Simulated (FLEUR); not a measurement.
**free-standing triangular Fe monolayer, spacing 2.671 A: a ladder in the k mesh**

Two starts of free-standing triangular Fe monolayer, spacing 2.671 A are run at each rung of the k mesh. Which rung is enough?

Main program and level: FLEUR MaX-R8.1; PBE; all-electron FLAPW film, Dirac cores, scalar-relativistic bands.

## 1. The starting structure

The cell holds 1 atom: 1 Fe. Its edges and angles: a = 2.671 Å, b = 2.671 Å, c = 14.000 Å, α = 90.0°, β = 90.0°, γ = 120.0°. Model lattice. Vacuum lies along c.

## 2. Rung 1 (mesh 4×4×1), start ferro +

The ladder starts at a coarse mesh; cost grows with the number of points.

inpgen writes inp.xml from crystal.txt; cutoffs, mixing, functional, smearing and local orbitals are then set in the file. The k list default-1 (kpts.xml, not shown) is a Γ-centred 4×4×1 mesh; where the ranks do not divide the number of points, some are split in two of half the weight.

inp.xml reads:

```
<?xml version="1.0" encoding="UTF-8" standalone="no"?>
<fleurInput fleurInputVersion="0.39">
   <comment>
      Fe
   </comment>
   <calculationSetup>
      <cutoffs Kmax="3.6" Gmax="10.8" GmaxXC="10.8" numbands="0"/>
      <scfLoop itmax="120" minDistance="0.00002" maxIterBroyd="15" imix="Anderson" alpha="0.03" precondParam="0.0" spinf="2.0" sdNocoIR="T"/>
      <coreElectrons ctail="T" frcor="F" kcrel="0" coretail_lmax="0"/>
      <xcFunctional name="pbe" relativisticCorrections="F"/>
      <magnetism jspins="2"/>
      <soc l_soc="F" theta="0.0" phi="0.0" spav="F"/>
      <expertModes spex="0" secvar="F"/>
      <geometryOptimization l_f="F" forcealpha="1.0" forcemix="BFGS" epsdisp="0.00001" epsforce="0.00001"/>
      <ldaU l_linMix="F" mixParam="0.05" spinf="1.0"/>
   </calculationSetup>
   <cell>
      <bzIntegration valenceElectrons="16.0" mode="hist" fermiSmearingEnergy="0.00110248">
         <kPointListSelection listName="default-1"/>
         <xi:include xmlns:xi="http://www.w3.org/2001/XInclude" href="kpts.xml"> </xi:include>
      </bzIntegration>
      <xi:include xmlns:xi="http://www.w3.org/2001/XInclude" href="sym.xml"> </xi:include>
      <filmLattice scale="1.0" dVac="5.6" dTilda="8.1">
         <bravaisMatrixFilm>
            <row-1>    5.0474586386396352    -0.0000000370953238</row-1>
            <row-2>   -2.5237292871944734     4.3712274241576603</row-2>
         </bravaisMatrixFilm>
         <vacuumEnergyParameters vacuum="1" spinUp="-.25" spinDown="-.25"/>
      </filmLattice>
   </cell>
   <atomSpecies>
      <species name="Iron (Fe) 2.800" element="Fe" atomicNumber="26">
         <mtSphere radius="2.4" gridPoints="793" logIncrement="0.015"/>
         <atomicCutoffs lmax="10" lnonsphr="8"/>
         <electronConfig flipSpins="F">
            <coreConfig>(1s1/2) (2s1/2) (2p1/2) (2p3/2)</coreConfig>
            <valenceConfig>(3s1/2) (3p1/2) (3p3/2) (4s1/2) (3d3/2) (3d5/2)</valenceConfig>
            <stateOccupation state="(3d3/2)" spinUp="1.4" spinDown="1.0"/>
            <stateOccupation state="(3d5/2)" spinUp="3.0" spinDown="0.6"/>
         </electronConfig>
         <energyParameters s="4" p="4" d="3" f="4"/>
         <lo type="SCLO" l="0" n="3" eDeriv="0"/>
         <lo type="SCLO" l="1" n="3" eDeriv="0"/>
      </species>
   </atomSpecies>
   <atomGroups>
      <atomGroup species="Iron (Fe) 2.800">
         <filmPos label="                   1">.0000000000 .0000000000 .0000000000</filmPos>
         <force calculate="T" relaxXYZ="TTT"/>
      </atomGroup>
   </atomGroups>
   <output dos="F" band="F" slice="F">
      <bandDOS minEnergy="-.5*Htr" maxEnergy="0.5*Htr" sigma="0.015" storeEVData="T"/>
      <plotting iplot="0" polar="F">
         <plot TwoD="T" vec1="  1.0  0.0  0.0" vec2="  0.0  1.0  0.0" vec3="  0.0  0.0  1.0" zero="  0.0  0.0 -0.5" file="plot"/>
      </plotting>
      <moessbauerParams electricFieldGradient="F" isomerShift="F" coreHyperfine="F" valenceHyperfine="F"/>
   </output>
</fleurInput>
```

crystal.txt reads:

```
Fe
&input film=T cartesian=F /
2.67100008458  -0.00000001963  0.00000000000
-1.33550002529  2.31315393657  0.00000000000
0.00000000000  0.00000000000  1.00000000000
1.8897261246
1.0 1.0 1.0

1
26 0.00000000000  0.00000000000  0.00000000000 : 2.800

&kpt div1=4 div2=4 div3=1 gamma=T /
```

Started as:

```console
OMP_NUM_THREADS=1 inpgen -f crystal.txt > inpgen.log  # inp.xml is then edited as shown
OMP_NUM_THREADS=1 mpirun -n 2 fleur_MPI > fleur.log
```

Output:

```text
Welcome to FLEUR        (www.flapw.de)
      MaX-Release 8.1          (www.max-centre.eu)

 ========== k-point set info ==========
 Selected k-point list: default-1
 k-point list type: mesh
 4 x 4 x 1
 Number of k points: 4

 [... set-up left out ...]
 Iteration:     1   Distance:      14.20298785 me/bohr^3
 Iteration:     2   Distance:      12.83997528 me/bohr^3
 Iteration:     3   Distance:       9.78400585 me/bohr^3
 Iteration:     4   Distance:       8.50088984 me/bohr^3
 Instability in determination of fermi-level,
 doubled temperature broading to continue
 Instability in determination of fermi-level,
 doubled temperature broading to continue
 Instability in determination of fermi-level,
 doubled temperature broading to continue
 Instability in determination of fermi-level,
 doubled temperature broading to continue
 Instability in determination of fermi-level,
 doubled temperature broading to continue
 Instability in determination of fermi-level,
 doubled temperature broading to continue
 Instability in determination of fermi-level,
 doubled temperature broading to continue
 Instability in determination of fermi-level,
 doubled temperature broading to continue
[... lines left out ...]
 Instability in determination of fermi-level,
 doubled temperature broading to continue
 Instability in determination of fermi-level,
 doubled temperature broading to continue
 Instability in determination of fermi-level,
 doubled temperature broading to continue
 Instability in determination of fermi-level,
 doubled temperature broading to continue
 Instability in determination of fermi-level,
 doubled temperature broading to continue
 Instability in determination of fermi-level,
 doubled temperature broading to continue
**************FLEUR-Error*****************
Error message: Determination of fermi-level did not converge
Error occurred in subroutine: ef_newton
Hint: change temp. broad., set gauss = T, or use finer k mesh
Error from PE:0/2
*****************************************

Memory (rank 0): 0.041 GB (peak 0.071 GB)

--- out.xml (last complete iteration) ---
<iteration numberForCurrentRun="    4" overallNumber="    4">
         [... left out ...]
         <bandgap value="0.0361535631" units="eV"/>
         <sumValenceSingleParticleEnergies value="-21.5163278141" units="Htr"/>
         <FermiEnergy value="-0.1909507411" units="Htr"/>
         [... left out ...]
         <magneticMomentsInMTSpheres units="muBohr">
            <globalMagMoment atomType="1" vec="0.00000   0.00000   2.87425"/>
         </magneticMomentsInMTSpheres>
         [... left out ...]
         <totalEnergy value="    -1272.7427819104" units="Htr">
            <sumOfEigenvalues value="     -748.9123634339">
               <coreElectrons value="-727.3960356198"/>
               <valenceElectrons value="-21.5163278141"/>
            </sumOfEigenvalues>
         [... left out ...]
            <freeEnergy value="-1272.7431405241"/>
            <extrapolationTo0K value="-1272.7429612173"/>
         </totalEnergy>
         <densityConvergence units="me/bohr^3">
            <chargeDensity spin="1" distance="2.6505698033"/>
            <chargeDensity spin="2" distance="7.7816699255"/>
            <overallChargeDensity distance="7.9306170138"/>
            <spinDensity distance="8.5008898359"/>
         </densityConvergence>
      </iteration>
```

Wall time 6.9 s (2 MPI ranks of Arm Neoverse N1, shared host); peak memory 0.12 GiB.

The run ended with an error.

The program's message: “Determination of fermi-level did not converge”

## 3. Rung 1 (mesh 4×2×1), start antiferro q=(0,1/2,0) +-

The second start gives the energy difference between the two end states, the quantity that is followed up the ladder. Its q is in fractions of the primitive cell's reciprocal vectors.

The k list default-1 (kpts.xml, not shown) is a Γ-centred 4×2×1 mesh.

Edit inp.xml of step 2 so:

```diff
@@ -17,3 +17,3 @@
    <cell>
-      <bzIntegration valenceElectrons="16.0" mode="hist" fermiSmearingEnergy="0.00110248">
+      <bzIntegration valenceElectrons="32.0" mode="hist" fermiSmearingEnergy="0.00110248">
          <kPointListSelection listName="default-1"/>
@@ -24,4 +24,4 @@
          <bravaisMatrixFilm>
-            <row-1>    5.0474586386396352    -0.0000000370953238</row-1>
-            <row-2>   -2.5237292871944734     4.3712274241576603</row-2>
+            <row-1>    5.0474584788065995     0.0000000000000000</row-1>
+            <row-2>   -5.0474584788065995     8.7424550880459755</row-2>
          </bravaisMatrixFilm>
@@ -44,2 +44,15 @@
       </species>
+      <species name="Iron (Fe) -2.800" element="Fe" atomicNumber="26">
+         <mtSphere radius="2.4" gridPoints="793" logIncrement="0.015"/>
+         <atomicCutoffs lmax="10" lnonsphr="8"/>
+         <electronConfig flipSpins="F">
+            <coreConfig>(1s1/2) (2s1/2) (2p1/2) (2p3/2)</coreConfig>
+            <valenceConfig>(3s1/2) (3p1/2) (3p3/2) (4s1/2) (3d3/2) (3d5/2)</valenceConfig>
+            <stateOccupation state="(3d3/2)" spinUp="1.0" spinDown="1.4"/>
+            <stateOccupation state="(3d5/2)" spinUp="0.6" spinDown="3.0"/>
+         </electronConfig>
+         <energyParameters s="4" p="4" d="3" f="4"/>
+         <lo type="SCLO" l="0" n="3" eDeriv="0"/>
+         <lo type="SCLO" l="1" n="3" eDeriv="0"/>
+      </species>
    </atomSpecies>
@@ -48,2 +61,6 @@
          <filmPos label="                   1">.0000000000 .0000000000 .0000000000</filmPos>
+         <force calculate="T" relaxXYZ="TTT"/>
+      </atomGroup>
+      <atomGroup species="Iron (Fe) -2.800">
+         <filmPos label="                   2">.0000000000 1.000/2.000 .0000000000</filmPos>
          <force calculate="T" relaxXYZ="TTT"/>
```

crystal.txt reads:

```
Fe
&input film=T cartesian=F /
2.67100000000  0.00000000000  0.00000000000
-2.67100000000  4.62630800000  0.00000000000
0.00000000000  0.00000000000  1.00000000000
1.8897261246
1.0 1.0 1.0

2
26 0.00000000000  0.00000000000  0.00000000000 : 2.800
26 0.00000000000  0.50000000000  0.00000000000 : -2.800

&kpt div1=4 div2=2 div3=1 gamma=T /
```

Output:

```text
[banner, memory and clock lines left out]
Welcome to FLEUR        (www.flapw.de)
      MaX-Release 8.1          (www.max-centre.eu)

 ========== k-point set info ==========
 Selected k-point list: default-1
 k-point list type: mesh
 4 x 2 x 1
 Number of k points: 6

 [... set-up left out ...]
 Iteration:     1   Distance:      18.04693842 me/bohr^3
 Iteration:     2   Distance:      16.85696354 me/bohr^3
 Iteration:     3   Distance:      15.86454349 me/bohr^3
 Iteration:     4   Distance:      10.15526143 me/bohr^3
 Iteration:     5   Distance:      10.66177596 me/bohr^3
 Iteration:     6   Distance:      11.43997655 me/bohr^3
 Iteration:     7   Distance:      24.16756490 me/bohr^3
 Iteration:     8   Distance:      25.25243620 me/bohr^3
[... lines left out ...]
[... 63 iterations left out ...]
[... lines left out ...]
 Iteration:    78   Distance:       0.00004958 me/bohr^3
 Iteration:    79   Distance:       0.00003543 me/bohr^3
 Iteration:    80   Distance:       0.00003535 me/bohr^3
 Iteration:    81   Distance:       0.00002778 me/bohr^3
 Iteration:    82   Distance:       0.00002059 me/bohr^3
 Iteration:    83   Distance:       0.00001378 me/bohr^3

 ********************************************************************
 Run finished successfully
 Stop message:
   all done
 ********************************************************************

--- out.xml (last complete iteration) ---
<iteration numberForCurrentRun="   83" overallNumber="   83">
         [... left out ...]
         <bandgap value="0.0000008678" units="eV"/>
         <sumValenceSingleParticleEnergies value="-42.3659891033" units="Htr"/>
         <FermiEnergy value="-0.1510813498" units="Htr"/>
         [... left out ...]
         <magneticMomentsInMTSpheres units="muBohr">
            <globalMagMoment atomType="1" vec="0.00000   0.00000   2.73258"/>
            <globalMagMoment atomType="2" vec="0.00000   0.00000  -2.73257"/>
         </magneticMomentsInMTSpheres>
         [... left out ...]
         <totalEnergy value="    -2545.4696421639" units="Htr">
            <sumOfEigenvalues value="    -1497.3795910923">
               <coreElectrons value="-1455.0136019890"/>
               <valenceElectrons value="-42.3659891033"/>
            </sumOfEigenvalues>
         [... left out ...]
            <freeEnergy value="-2545.4704190179"/>
            <extrapolationTo0K value="-2545.4700305909"/>
         </totalEnergy>
         <densityConvergence units="me/bohr^3">
            <chargeDensity spin="1" distance="0.0000083322"/>
            <chargeDensity spin="2" distance="0.0000086378"/>
            <overallChargeDensity distance="0.0000099110"/>
            <spinDensity distance="0.0000137784"/>
         </densityConvergence>
      </iteration>
```

Wall time 2.7 min (2 MPI ranks); peak memory 0.29 GiB.

This step gave:

```yaml
free_energy: -69265.7787 eV
program_s_band_gap_on_this_mesh_in_a_metal_only_a_level_spacing: 8.68e-7 eV
magnetization: 0 μB
final_state: antiferromagnetic
largest_moment: 2.733 μB
```

After 83 cycles the largest moment stands at 2.73 μB.

## 4. Rung 2 (mesh 6×6×1), start ferro +

The k list default-1 (kpts.xml, not shown) is a Γ-centred 6×6×1 mesh.

Edit inp.xml of step 3 so:

```diff
@@ -17,3 +17,3 @@
    <cell>
-      <bzIntegration valenceElectrons="32.0" mode="hist" fermiSmearingEnergy="0.00110248">
+      <bzIntegration valenceElectrons="16.0" mode="hist" fermiSmearingEnergy="0.00110248">
          <kPointListSelection listName="default-1"/>
@@ -24,4 +24,4 @@
          <bravaisMatrixFilm>
-            <row-1>    5.0474584788065995     0.0000000000000000</row-1>
-            <row-2>   -5.0474584788065995     8.7424550880459755</row-2>
+            <row-1>    5.0474586386396352    -0.0000000370953238</row-1>
+            <row-2>   -2.5237292871944734     4.3712274241576603</row-2>
          </bravaisMatrixFilm>
@@ -44,15 +44,2 @@
       </species>
-      <species name="Iron (Fe) -2.800" element="Fe" atomicNumber="26">
-         <mtSphere radius="2.4" gridPoints="793" logIncrement="0.015"/>
-         <atomicCutoffs lmax="10" lnonsphr="8"/>
-         <electronConfig flipSpins="F">
-            <coreConfig>(1s1/2) (2s1/2) (2p1/2) (2p3/2)</coreConfig>
-            <valenceConfig>(3s1/2) (3p1/2) (3p3/2) (4s1/2) (3d3/2) (3d5/2)</valenceConfig>
-            <stateOccupation state="(3d3/2)" spinUp="1.0" spinDown="1.4"/>
-            <stateOccupation state="(3d5/2)" spinUp="0.6" spinDown="3.0"/>
-         </electronConfig>
-         <energyParameters s="4" p="4" d="3" f="4"/>
-         <lo type="SCLO" l="0" n="3" eDeriv="0"/>
-         <lo type="SCLO" l="1" n="3" eDeriv="0"/>
-      </species>
    </atomSpecies>
@@ -61,6 +48,2 @@
          <filmPos label="                   1">.0000000000 .0000000000 .0000000000</filmPos>
-         <force calculate="T" relaxXYZ="TTT"/>
-      </atomGroup>
-      <atomGroup species="Iron (Fe) -2.800">
-         <filmPos label="                   2">.0000000000 1.000/2.000 .0000000000</filmPos>
          <force calculate="T" relaxXYZ="TTT"/>
```

crystal.txt reads:

```
Fe
&input film=T cartesian=F /
2.67100008458  -0.00000001963  0.00000000000
-1.33550002529  2.31315393657  0.00000000000
0.00000000000  0.00000000000  1.00000000000
1.8897261246
1.0 1.0 1.0

1
26 0.00000000000  0.00000000000  0.00000000000 : 2.800

&kpt div1=6 div2=6 div3=1 gamma=T /
```

Output:

```text
[banner, memory and clock lines left out]
Welcome to FLEUR        (www.flapw.de)
      MaX-Release 8.1          (www.max-centre.eu)

 ========== k-point set info ==========
 Selected k-point list: default-1
 k-point list type: mesh
 0 x 0 x 0
 Number of k points: 8

 [... set-up left out ...]
 Iteration:     1   Distance:      13.31992739 me/bohr^3
 Iteration:     2   Distance:      12.90302676 me/bohr^3
 Iteration:     3   Distance:       9.48352610 me/bohr^3
 Iteration:     4   Distance:       5.58383097 me/bohr^3
 Iteration:     5   Distance:       5.45105926 me/bohr^3
[...]
<sumOfEigenvalues value="     -748.8289447044">
               <coreElectrons value="-727.5376821617"/>
               <valenceElectrons value="-21.2912625427"/>
            </sumOfEigenvalues>
         [... left out ...]
            <freeEnergy value="-1272.7383979111"/>
            <extrapolationTo0K value="-1272.7381841881"/>
         </totalEnergy>
         <densityConvergence units="me/bohr^3">
            <chargeDensity spin="1" distance="0.0000015509"/>
            <chargeDensity spin="2" distance="0.0000065684"/>
            <overallChargeDensity distance="0.0000074558"/>
            <spinDensity distance="0.0000059590"/>
         </densityConvergence>
      </iteration>
```

Run time: 27 s. Hardware: 2 MPI ranks; peak memory 0.13 GiB.

Read from the output:

| Quantity | Value |
| --- | --- |
| free energy | -34632.9761 eV |
| program's band gap on this mesh (in a metal only a level spacing) | 0.05530 eV |
| magnetization | 3.056 μB |
| final state | ferromagnetic |
| largest moment | 3.054 μB |

After 29 cycles the largest moment stands at 3.05 μB.

## 5. Rung 2 (mesh 6×3×1), start antiferro q=(0,1/2,0) +-

The k list default-1 (kpts.xml, not shown) is a Γ-centred 6×3×1 mesh.

Edit inp.xml of step 4 so:

```diff
@@ -17,3 +17,3 @@
    <cell>
-      <bzIntegration valenceElectrons="16.0" mode="hist" fermiSmearingEnergy="0.00110248">
+      <bzIntegration valenceElectrons="32.0" mode="hist" fermiSmearingEnergy="0.00110248">
          <kPointListSelection listName="default-1"/>
@@ -24,4 +24,4 @@
          <bravaisMatrixFilm>
-            <row-1>    5.0474586386396352    -0.0000000370953238</row-1>
-            <row-2>   -2.5237292871944734     4.3712274241576603</row-2>
+            <row-1>    5.0474584788065995     0.0000000000000000</row-1>
+            <row-2>   -5.0474584788065995     8.7424550880459755</row-2>
          </bravaisMatrixFilm>
@@ -44,2 +44,15 @@
       </species>
+      <species name="Iron (Fe) -2.800" element="Fe" atomicNumber="26">
+         <mtSphere radius="2.4" gridPoints="793" logIncrement="0.015"/>
+         <atomicCutoffs lmax="10" lnonsphr="8"/>
+         <electronConfig flipSpins="F">
+            <coreConfig>(1s1/2) (2s1/2) (2p1/2) (2p3/2)</coreConfig>
+            <valenceConfig>(3s1/2) (3p1/2) (3p3/2) (4s1/2) (3d3/2) (3d5/2)</valenceConfig>
+            <stateOccupation state="(3d3/2)" spinUp="1.0" spinDown="1.4"/>
+            <stateOccupation state="(3d5/2)" spinUp="0.6" spinDown="3.0"/>
+         </electronConfig>
+         <energyParameters s="4" p="4" d="3" f="4"/>
+         <lo type="SCLO" l="0" n="3" eDeriv="0"/>
+         <lo type="SCLO" l="1" n="3" eDeriv="0"/>
+      </species>
    </atomSpecies>
@@ -48,2 +61,6 @@
          <filmPos label="                   1">.0000000000 .0000000000 .0000000000</filmPos>
+         <force calculate="T" relaxXYZ="TTT"/>
+      </atomGroup>
+      <atomGroup species="Iron (Fe) -2.800">
+         <filmPos label="                   2">.0000000000 1.000/2.000 .0000000000</filmPos>
          <force calculate="T" relaxXYZ="TTT"/>
```

crystal.txt reads:

```
Fe
&input film=T cartesian=F /
2.67100000000  0.00000000000  0.00000000000
-2.67100000000  4.62630800000  0.00000000000
0.00000000000  0.00000000000  1.00000000000
1.8897261246
1.0 1.0 1.0

2
26 0.00000000000  0.00000000000  0.00000000000 : 2.800
26 0.00000000000  0.50000000000  0.00000000000 : -2.800

&kpt div1=6 div2=3 div3=1 gamma=T /
```

Output:

```text
[banner, memory and clock lines left out]
Welcome to FLEUR        (www.flapw.de)
      MaX-Release 8.1          (www.max-centre.eu)

 ========== k-point set info ==========
 Selected k-point list: default-1
 k-point list type: mesh
 6 x 3 x 1
 Number of k points: 10

 [... set-up left out ...]
 Iteration:     1   Distance:      14.24181914 me/bohr^3
 Iteration:     2   Distance:      13.73818793 me/bohr^3
 Iteration:     3   Distance:       9.76025084 me/bohr^3
 Iteration:     4   Distance:       9.08537311 me/bohr^3
 Iteration:     5   Distance:       7.75122331 me/bohr^3
[...]
<sumOfEigenvalues value="    -1498.0347632458">
               <coreElectrons value="-1455.2780431122"/>
               <valenceElectrons value="-42.7567201337"/>
            </sumOfEigenvalues>
         [... left out ...]
            <freeEnergy value="-2545.4653170817"/>
            <extrapolationTo0K value="-2545.4650398183"/>
         </totalEnergy>
         <densityConvergence units="me/bohr^3">
            <chargeDensity spin="1" distance="0.0000067728"/>
            <chargeDensity spin="2" distance="0.0000067993"/>
            <overallChargeDensity distance="0.0000070216"/>
            <spinDensity distance="0.0000116147"/>
         </densityConvergence>
      </iteration>
```

The job ended after 73 s (2 MPI ranks; peak memory 0.29 GiB).

Read from the output:

```
free energy                                                       : -69265.6399 eV
program's band gap on this mesh (in a metal only a level spacing) : 0.02533 eV
magnetization                                                     : 0 μB
final state                                                       : antiferromagnetic
largest moment                                                    : 2.988 μB
```

This start lies +156.2 meV a seeded atom from the first; its largest moment is 2.99 μB.

(Continued in part 2 of 3.)

[Logs and program files are shortened in this print: banners, set-up blocks, solver, clock and traceback lines can be left out without a mark of their own.]

[Logs are printed without paths, hosts, clocks, repeated set-up lines and the standing remarks that a program may print on its own settings, such as how far it seeks lower states.]

[Hosts, paths, dates, database ids (printed as entryN), source tags and the programs' standing remarks are cut or masked in the printed files.]

[Where a cell is said to come from a database of computed structures, the database is the Materials Project.]
